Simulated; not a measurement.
# Gate voltage at the highest density: 1T-NiSe2 monolayer

A layer charged from two gates alike needs a voltage that grows with the carrier density; the slope is e over the total capacitance.

**Method.** Plane waves with PAW datasets (the program's set soft_2), PBE-D3(BJ); isolated slab, charged sheets 5 Å from the outer atoms behind model barriers, atoms held, Fermi-Dirac smearing of 0.02585 eV. The voltage is that of the gates (their mean) against the layer's Fermi level, from the uncharged case, which has a gap of 0.09 eV.

| run | added electrons (10¹³ per cm²) | gate voltage (V) |
| --- | --- | --- |
| run 1 | 1.00 | 0.37 |
| run 2 | 3.00 | 1.07 |
| run 3 | 6.00 | 2.09 |
| run 4 | 10.00 | ? |

**Question.** What value belongs in the row marked “?”, and how far can the other rows tell?

A least-squares line through the 3 rows shown has slope 0.3437 and intercept 0.0310; no row lies more than 0.01 V off it. The capacitance is 1.602/0.3437 = 4.66 µF/cm², against 3.54 µF/cm² for plates 5 Å apart in vacuum on both sides; it is the larger, as where the added charge has its centre outside the outer atoms (not examined here). At 10.00 it gives 0.3437 × 10.00 + 0.0310 = 3.47 V, beyond the rows fitted. Rounding and scatter of the rows alone allow about ±0.021 V there.

The run itself gives 3.43 V: a miss of −0.04 V, or 1.2 % of the value. The capacitance rises a little towards the highest density.

**Limits.** The gates are model sheets, not atoms, and low densities sample few k-points.

Measured cost of this study's runs, whether or not they are used above (PBE-D3(BJ), NiSe2, 3 atoms, cutoff 420 eV), all on 4 threads of Arm Neoverse V1, shared host:

| run | charge | k-mesh | wall time |
| --- | --- | --- | --- |
| cell relaxation | 0 | 12×12×1 | 21 s |
| SCF, bands and DOS | 0 | 48×48×1 | 1.8 min |
| SCF and bands | -0.010566 | 48×48×1 | 1.9 min |
| SCF and bands | -0.031698 | 48×48×1 | 1.7 min |
| SCF and bands | -0.063394 | 48×48×1 | 1.7 min |
| SCF and bands | -0.105658 | 48×48×1 | 99 s |
| SCF and bands | +0.010566 | 48×48×1 | 99 s |
| SCF and bands | +0.031698 | 48×48×1 | 1.7 min |
| SCF, bands and DOS | +0.063394 | 48×48×1 | 2 min |
| SCF, bands and DOS | +0.105658 | 48×48×1 | 1.8 min |
